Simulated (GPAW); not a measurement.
# STM contrast on 1T-GeClI monolayer

Aim: Tersoff-Hamann images of 1T-GeClI monolayer at several biases.

Method: GPAW, PAW setups; layer in a repeated cell with vacuum, relaxation of atoms and in-plane cell, in the first sound run; inputs show where later runs differ, in GPAW 26.7.0.

Report form: the programs' logs are mostly left out.

**1. The starting structure**

The cell holds 3 atoms: 1 I, 1 Ge and 1 Cl. Cell: a = 3.684 Å, b = 3.684 Å, c = 18.301 Å, α = 90.0°, β = 90.0°, γ = 120.0°. Vacuum lies along c.

Structure file:

```cif
data_structure
_symmetry_space_group_name_H-M 'P 1'
_symmetry_Int_Tables_number 1
_cell_length_a 3.6843
_cell_length_b 3.6843
_cell_length_c 18.3008
_cell_angle_alpha 90.000
_cell_angle_beta 90.000
_cell_angle_gamma 120.000
_cell_volume 215.13
loop_
_atom_site_label
_atom_site_type_symbol
_atom_site_fract_x
_atom_site_fract_y
_atom_site_fract_z
_atom_site_occupancy
I1 I 0.66667 0.33333 0.43714 1
Ge2 Ge 0.00000 0.00000 0.51399 1
Cl3 Cl 0.33333 0.66667 0.56286 1
```

**2. Relaxation**

The atoms are relaxed first, since the surface dipole, and with it the work function, follows the positions of the outer layers.

The input, run.py:

```python
import json
import numpy as np
from ase import Atoms
from ase.filters import FrechetCellFilter
from ase.optimize import BFGS
from gpaw import GPAW, PW

slab = Atoms(
    ['I', 'Ge', 'Cl'],
    positions=[
        [1.84214, 1.06356, 8.00000],
        [0.00000, 0.00000, 9.40637],
        [-0.00000, 2.12711, 10.30080]],
    cell=[[3.68427, 0.0, 0.0], [-1.84214, 3.19067, 0.0], [0.0, 0.0, 18.3008]],
    pbc=[True, True, True])

slab.calc = GPAW(mode=PW(600), xc='PBE', kpts={'size': (9, 9, 1), 'gamma': True},
                 occupations={'name': 'fermi-dirac', 'width': 0.05}, nbands='200%',
                 convergence={'density': 1e-05}, maxiter=200,
                 symmetry={'tolerance': 1e-3}, txt='slab.txt')
result = {}
# The in-plane cell is free; stress needs a cell that repeats along all three vectors
path = []
opt = BFGS(FrechetCellFilter(slab, mask=[1, 1, 0, 0, 0, 1]), maxstep=0.2)
opt.attach(lambda: path.append((slab.get_potential_energy(), slab.positions.tolist(), slab.get_forces().tolist())))
result['relaxed'] = bool(opt.run(fmax=0.02, steps=45))
result['path'] = path
result['cell'] = slab.cell.tolist()
print('in-plane lattice', slab.cell.cellpar().round(4)[[0, 1, 5]])
energy = slab.get_potential_energy()
fermi = slab.calc.get_fermi_level()
v = slab.calc.get_electrostatic_potential().mean((0, 1)) - fermi
n = slab.calc.get_pseudo_density().mean((0, 1))
L = slab.cell[2, 2]
z = np.arange(len(v)) * L / len(v)
low, high = slab.positions[:, 2].min(), slab.positions[:, 2].max()
below, above = np.interp([low - 5.8, high + 5.8], z, v)
slopes = [np.interp(x, z, np.gradient(v, z)) for x in (low - 5.8, high + 5.8)]
eps = np.array([[slab.calc.get_eigenvalues(k, s) for k in range(len(slab.calc.get_ibz_k_points()))]
                for s in range(slab.calc.get_number_of_spins())]) - fermi
top, bottom = eps[eps < 0].max(), eps[eps > 0].min()
dipole = slab.get_dipole_moment()[2]
print(f'energy {energy:.4f} eV, Fermi level {fermi:.4f} eV, dipole {dipole:.5f} e A')
print(f'potential 5.8 A off the faces, from the Fermi level: lower {below:.4f} eV, upper {above:.4f} eV')
print(f'slope of the potential there: lower {slopes[0]:.5f}, upper {slopes[1]:.5f} eV/A')
print(f'nearest levels on the mesh: {top:.4f} and {bottom:.4f} eV')
print('magnetic moment', round(slab.get_magnetic_moment(), 3))
result.update(energy=energy, fermi=fermi, dipole=dipole, below=below, above=above, slopes=slopes, edges=[top, bottom],
              z=z.tolist(), v=v.tolist(), n=n.tolist(), positions=slab.positions.tolist(),
              forces=slab.get_forces(apply_constraint=False).tolist(), moments=slab.get_magnetic_moments().tolist())
json.dump(result, open('result.json', 'w'))
```

Command:

```sh
OMP_NUM_THREADS=1 OPENBLAS_NUM_THREADS=1 python run.py
```

The job ended after 5.3 min (1 thread of AMD EPYC 7R13 (Zen 3), shared host; peak memory 0.38 GiB).

Numbers from this step:

```
dipole along the normal                    : -0.07555 e·Å
levels nearest the Fermi level on the mesh : -1.542, 1.054 eV from the Fermi level
```

The electrostatic potential energy of an electron (without an applied field's), less the Fermi level, planar mean by z:

| z (Å) | electrostatic potential energy of an electron (without an applied field's), less the Fermi level, planar mean (eV) |
| --- | --- |
| 0.0 | 5.02 |
| 0.5 | 5.00 |
| 1.0 | 4.97 |
| 1.5 | 4.94 |
| 2.0 | 4.92 |
| 2.5 | 4.89 |
| 3.0 | 4.87 |
| 3.5 | 4.84 |
| 4.0 | 4.81 |
| 4.5 | 4.78 |
| 5.0 | 4.74 |
| 5.5 | 4.62 |
| 6.0 | 4.20 |
| 6.5 | 2.41 |
| 7.0 | -4.25 |
| 7.5 | -14.7 |
| 8.0 | -8.06 |
| 8.5 | -1.65 |
| 9.0 | -5.26 |
| 9.5 | -9.58 |
| 10.0 | -3.55 |
| 10.5 | -7.55 |
| 11.0 | -5.71 |
| 11.5 | 2.84 |
| 12.0 | 4.86 |
| 12.5 | 5.22 |
| 13.0 | 5.27 |
| 13.5 | 5.26 |
| 14.0 | 5.24 |
| 14.5 | 5.22 |
| 15.0 | 5.19 |
| 15.5 | 5.16 |
| 16.0 | 5.14 |
| 16.5 | 5.11 |
| 17.0 | 5.09 |
| 17.5 | 5.06 |
| 18.0 | 5.04 |

Pseudo valence density, planar mean against z:

z (Å), pseudo valence density, planar mean (e/Å³) and a bar:
```
      3.5      0.000 
      4.0      0.000 
      4.5      0.000 
      5.0      0.001 
      5.5      0.006 
      6.0      0.026 ##
      6.5      0.103 #########
      7.0      0.251 #####################
      7.5      0.133 ###########
      8.0      0.281 #######################
      8.5      0.227 ###################
      9.0      0.193 ################
      9.5      0.061 #####
     10.0      0.302 #########################
     10.5      0.360 ##############################
     11.0      0.322 ###########################
     11.5      0.145 ############
     12.0      0.030 ###
     12.5      0.006 
     13.0      0.001 
     13.5      0.000 
     14.0      0.000 
     14.5      0.000
```

The relaxation lowered the energy of the cell by 3.52 eV (energies extrapolated to zero smearing; the optimiser's log prints free energies). The largest force left on a free atom is 0.0058 eV/Å.

**3. Plane waves, PBE**

The work function is the vacuum plateau of the electrostatic potential less the Fermi level; a dipole layer lets the two faces have plateaus of their own.

This step: GPAW, PAW setups; slab in vacuum (GPAW 26.7.0).

The cell differs from the one that the last finished run ended in (c 18.301 → 19.177 Å).

The input, run.py:

```python
import json
import numpy as np
from ase import Atoms
from ase.dft.stm import STM
from gpaw import GPAW, PW

slab = Atoms(
    ['I', 'Ge', 'Cl'],
    positions=[
        [2.06129, 1.19009, 8.00000],
        [-0.00000, 0.00000, 9.83776],
        [0.00000, 2.38016, 11.17703]],
    cell=[[4.12257, 0.0, 0.0], [-2.06129, 3.57025, 0.0], [0.0, 0.0, 19.177]],
    pbc=[True, True, False])

slab.calc = GPAW(mode=PW(400), xc='PBE', kpts={'size': (9, 9, 1), 'gamma': True},
                 occupations={'name': 'fermi-dirac', 'width': 0.05}, nbands='200%',
                 convergence={'density': 1e-05}, maxiter=200,
                 poissonsolver={'dipolelayer': 'xy'},
                 symmetry={'tolerance': 1e-3}, txt='slab.txt')
result = {}
energy = slab.get_potential_energy()
fermi = slab.calc.get_fermi_level()
v = slab.calc.get_electrostatic_potential().mean((0, 1)) - fermi
n = slab.calc.get_pseudo_density().mean((0, 1))
L = slab.cell[2, 2]
z = np.arange(len(v)) * L / len(v)
low, high = slab.positions[:, 2].min(), slab.positions[:, 2].max()
below, above = np.interp([low - 5.8, high + 5.8], z, v)
slopes = [np.interp(x, z, np.gradient(v, z)) for x in (low - 5.8, high + 5.8)]
eps = np.array([[slab.calc.get_eigenvalues(k, s) for k in range(len(slab.calc.get_ibz_k_points()))]
                for s in range(slab.calc.get_number_of_spins())]) - fermi
top, bottom = eps[eps < 0].max(), eps[eps > 0].min()
dipole = slab.get_dipole_moment()[2]
print(f'energy {energy:.4f} eV, Fermi level {fermi:.4f} eV, dipole {dipole:.5f} e A')
print(f'potential 5.8 A off the faces, from the Fermi level: lower {below:.4f} eV, upper {above:.4f} eV')
print(f'slope of the potential there: lower {slopes[0]:.5f}, upper {slopes[1]:.5f} eV/A')
print(f'nearest levels on the mesh: {top:.4f} and {bottom:.4f} eV')
print('magnetic moment', round(slab.get_magnetic_moment(), 3))
result.update(energy=energy, fermi=fermi, dipole=dipole, below=below, above=above, slopes=slopes, edges=[top, bottom],
              z=z.tolist(), v=v.tolist(), n=n.tolist(), positions=slab.positions.tolist(),
              forces=slab.get_forces(apply_constraint=False).tolist(), moments=slab.get_magnetic_moments().tolist())

# Images need the states of the whole zone, up to time reversal
slab.calc = slab.calc.fixed_density(symmetry={'point_group': False}, txt='states.txt', nbands='290%',
                                    convergence={'bands': 'CBM+1.3'})
stm = STM(slab)
result['stm'] = []
for bias in [-1.0, 1.0]:
    height = high + 3.5
    current = stm.get_averaged_current(bias, height)
    x, y, h = stm.scan(bias, current)
    i, f = divmod(height / L * stm.ldos.shape[2], 1)
    I = abs((1 - f) * stm.ldos[:, :, int(i)] + f * stm.ldos[:, :, int(i) + 1])
    print(f'bias {bias} V: mean current at 3.5 A {current:.4e}, corrugation {np.ptp(h):.4f} A')
    result['stm'].append(dict(bias=bias, current=current, h=(h - high).tolist(), I=I.tolist()))
json.dump(result, open('result.json', 'w'))
```

Elapsed: 37 s, on 1 thread; peak memory 0.38 GiB.

This step gave:

- dipole along the normal: -0.05523 e·Å
- levels nearest the Fermi level on the mesh: -1.602, 0.9956 eV from the Fermi level
- upper work function: 5.318 eV
- lower work function: 4.630 eV
- corrugation 1: 0.3997 Å
- upper ionisation energy: 6.920 eV

Electrostatic potential energy of an electron (without an applied field's), less the Fermi level, planar mean against z:

| z (Å) | electrostatic potential energy of an electron (without an applied field's), less the Fermi level, planar mean (eV) |
| --- | --- |
| 0 | 4.97 |
| 1 | 4.63 |
| 2 | 4.63 |
| 3 | 4.63 |
| 4 | 4.63 |
| 5 | 4.62 |
| 6 | 4.49 |
| 7 | 1.87 |
| 8 | -15.1 |
| 9 | -1.67 |
| 10 | -8.97 |
| 11 | -8.65 |
| 12 | 3.26 |
| 13 | 5.24 |
| 14 | 5.31 |
| 15 | 5.32 |
| 16 | 5.32 |
| 17 | 5.32 |
| 18 | 5.32 |
| 19 | 5.15 |

Table of pseudo valence density, planar mean by z:

| z (Å) | pseudo valence density, planar mean (e/Å³) |
| --- | --- |
| 0.00 | 1.3e-6 |
| 0.43 | 1.3e-6 |
| 1.07 | -1.3e-6 |
| 1.49 | -1.3e-6 |
| 2.13 | 1.3e-6 |
| 2.56 | 1.5e-6 |
| 2.98 | 2.1e-6 |
| 3.62 | 4.6e-6 |
| 4.05 | 1.9e-5 |
| 4.69 | 1.4e-4 |
| 5.11 | 4.9e-4 |
| 5.54 | 0.00176 |
| 6.18 | 0.0119 |
| 6.61 | 0.0415 |
| 7.24 | 0.201 |
| 7.67 | 0.234 |
| 8.10 | 0.145 |
| 8.74 | 0.263 |
| 9.16 | 0.216 |
| 9.80 | 0.0190 |
| 10.23 | 0.242 |
| 10.87 | 0.370 |
| 11.29 | 0.317 |
| 11.72 | 0.243 |
| 12.36 | 0.0382 |
| 12.78 | 0.00902 |
| 13.42 | 0.00107 |
| 13.85 | 2.6e-4 |
| 14.28 | 6.5e-5 |
| 14.92 | 9.3e-6 |
| 15.34 | 3.2e-6 |
| 15.98 | -8.1e-7 |
| 16.41 | -1.1e-6 |
| 16.83 | -1.2e-6 |
| 17.47 | 1.2e-6 |
| 17.90 | 1.3e-6 |
| 18.54 | -1.3e-6 |
| 18.96 | -1.3e-6 |

Tip height over the top atom over a1 and a2. Sample bias 1 V, constant current at the mean current 3.5 Å over the top atom.

Values in Å, 12 rows by 16 columns, each cell a mean:
```
3.60 3.59 3.56 3.52 3.49 3.45 3.43 3.42 3.42 3.44 3.47 3.50 3.54 3.58 3.60 3.60
3.58 3.55 3.51 3.48 3.43 3.38 3.34 3.33 3.37 3.41 3.46 3.50 3.54 3.57 3.59 3.59
3.54 3.50 3.46 3.41 3.34 3.29 3.26 3.28 3.35 3.41 3.46 3.50 3.53 3.57 3.58 3.57
3.50 3.45 3.40 3.33 3.26 3.22 3.23 3.27 3.36 3.42 3.47 3.51 3.53 3.55 3.55 3.53
3.47 3.42 3.36 3.29 3.25 3.24 3.27 3.32 3.40 3.45 3.49 3.51 3.53 3.54 3.52 3.50
3.46 3.42 3.36 3.33 3.31 3.32 3.35 3.41 3.46 3.49 3.50 3.52 3.53 3.52 3.51 3.49
3.46 3.44 3.42 3.41 3.41 3.42 3.44 3.47 3.50 3.51 3.53 3.54 3.54 3.52 3.51 3.49
3.49 3.48 3.47 3.47 3.47 3.48 3.49 3.50 3.51 3.53 3.54 3.54 3.54 3.52 3.51 3.50
3.52 3.52 3.52 3.52 3.52 3.52 3.53 3.53 3.53 3.54 3.54 3.54 3.53 3.53 3.53 3.52
3.57 3.58 3.57 3.57 3.56 3.55 3.54 3.53 3.52 3.52 3.52 3.52 3.54 3.54 3.56 3.57
3.60 3.60 3.59 3.59 3.57 3.54 3.52 3.51 3.50 3.50 3.50 3.52 3.53 3.56 3.58 3.59
3.61 3.60 3.59 3.57 3.54 3.51 3.49 3.48 3.48 3.48 3.49 3.51 3.54 3.57 3.59 3.60
```
Columns: a1 from 0 to 0.95; rows upwards: a2 from 0 to 0.95.

Local density of states summed over the bias window over a1 and a2. Sample bias 1 V, constant height 3.5 Å over the top atom.

Ten even steps from '_' (0.83 × 1e-7 arbitrary) to '@' (1.52 × 1e-7 arbitrary):
```
@@@@@@##**++==------------==++**##@@@@@@
@@@@%%**++==--::::::::::--==++**%%@@@@@@
%%##**++==--::........::--==++**##%%@@@@
##**++==--....______....--==++**##%%@@%%
**++==--....________....--==++**##%%%%##
++==--::..__________..::--==++**######**
++--::..____________..::--++****####****
==--::..__________..::--==++****##****++
==--::..________..::--==++++********++++
==--::..........::--==++++++******++++++
==--::::....::::--==++++************++++
==--------------==++++****######****++++
++============++++++++**########**++++++
++++++++++++++**********######**********
************************####************
####%%############**************########
%%@@@@%%%%%%####****++****++****####%%%%
@@@@@@@@@@%%##****++++++++++****##%%@@@@
@@@@@@@@%%##****++++++++++++****##%%@@@@
@@@@@@%%##**++++==========++++**##%%@@@@
```
Columns: a1 from 0 to 0.95; rows upwards: a2 from 0 to 0.95.

The layer is gapped, so the Fermi level lies somewhere inside the gap, set by smearing and numerics, and these work functions are no property of the material; the band edges below the vacuum level are. The potential is flat to 1.2e-4 eV/Å where it is read, so the vacuum is wide enough. At -1 V the search found no usable constant-current contour near the set height, since the window lies inside the gap and carries no current, so the printed corrugation is no image; it is left out.

**4. A changed run**

One more run, with changed settings.

run.py, as its differences from that of step 3:

```diff
@@ -3,4 +3,4 @@
 from ase import Atoms
-from ase.dft.stm import STM
 from gpaw import GPAW, PW
+from gpaw.external import ConstantElectricField
 
@@ -17,4 +17,5 @@
                  occupations={'name': 'fermi-dirac', 'width': 0.05}, nbands='200%',
-                 convergence={'density': 1e-05}, maxiter=200,
+                 convergence={'density': 1e-05}, maxiter=75,
                  poissonsolver={'dipolelayer': 'xy'},
+                 external=ConstantElectricField(3.0, [0, 0, 1]),
                  symmetry={'tolerance': 1e-3}, txt='slab.txt')
@@ -42,16 +43,2 @@
               forces=slab.get_forces(apply_constraint=False).tolist(), moments=slab.get_magnetic_moments().tolist())
-
-# Images need the states of the whole zone, up to time reversal
-slab.calc = slab.calc.fixed_density(symmetry={'point_group': False}, txt='states.txt', nbands='290%',
-                                    convergence={'bands': 'CBM+1.3'})
-stm = STM(slab)
-result['stm'] = []
-for bias in [-1.0, 1.0]:
-    height = high + 3.5
-    current = stm.get_averaged_current(bias, height)
-    x, y, h = stm.scan(bias, current)
-    i, f = divmod(height / L * stm.ldos.shape[2], 1)
-    I = abs((1 - f) * stm.ldos[:, :, int(i)] + f * stm.ldos[:, :, int(i) + 1])
-    print(f'bias {bias} V: mean current at 3.5 A {current:.4e}, corrugation {np.ptp(h):.4f} A')
-    result['stm'].append(dict(bias=bias, current=current, h=(h - high).tolist(), I=I.tolist()))
 json.dump(result, open('result.json', 'w'))
```

Wall time 43 s (1 thread); peak memory 0.3 GiB.

The run finished. A setting was moved off its sound value on purpose, so it serves as a test and not as the result.

The fault put into the input: a field far too strong (field = 3.0).

Side by side:

| quantity | this run | sound run | difference |
| --- | --- | --- | --- |
| dipole along the normal (e·Å) | 2.0709 | -0.055234 | 2.13 |

The dipole along the normal changes sign: 2.07 e·Å against -0.0552 e·Å.

**5. Summary of results**

```json
{"work function, upper and lower face (Fermi level placed in the gap by the smearing)": "5.318 and 4.630 eV", "ionisation energy from the upper face (highest filled level on the mesh)": "6.92 eV", "electron affinity from the upper face (lowest empty Kohn-Sham level on the mesh)": "4.32 eV", "dipole along the normal": "-0.0552 e Å", "corrugation at 1 V": "0.400 Å"}
```

What this shows: At 1 V the tip height varies by 0.40 Å over the cell. Negative sample bias images filled states, positive bias empty ones. The two faces differ by 0.69 eV, the step that the slab's dipole makes (e p/(ε0 A) gives 0.68 eV), so the dipole layer is needed. The levels nearest the Fermi level on the mesh lie 2.60 eV apart, so the slab is gapped there: the smearing puts the Fermi level inside the gap, and from either face the ionisation energy is the work function plus 1.6 eV. Both are Kohn-Sham levels on the mesh, and semilocal gaps are too small, so the affinity tends to come out too large and the ionisation energy too small. The images are of Tersoff-Hamann type: an s-wave tip, no tip-sample forces, heights closer than in a microscope. The starting lattice was a guess from atomic radii; the relaxation moved it by 12 %. With elements this heavy, spin-orbit coupling can move band edges by tenths of an eV. The relaxation of atoms and cell ran in a fully periodic cell without the dipole layer, so the atoms of this polar layer felt a small spurious field. Biases count from a Fermi level whose place in the gap is arbitrary, so only their reach past the band edges has a meaning. The layer's cell and atoms come from the relaxation; spin-orbit coupling and temperature are left out.

[Logs are printed without paths, hosts, clocks, repeated set-up lines and the standing remarks that a program may print on its own settings, such as how far it seeks lower states.]

[Hosts, paths, dates, database ids (printed as entryN), source tags and the programs' standing remarks are cut or masked in the printed files.]
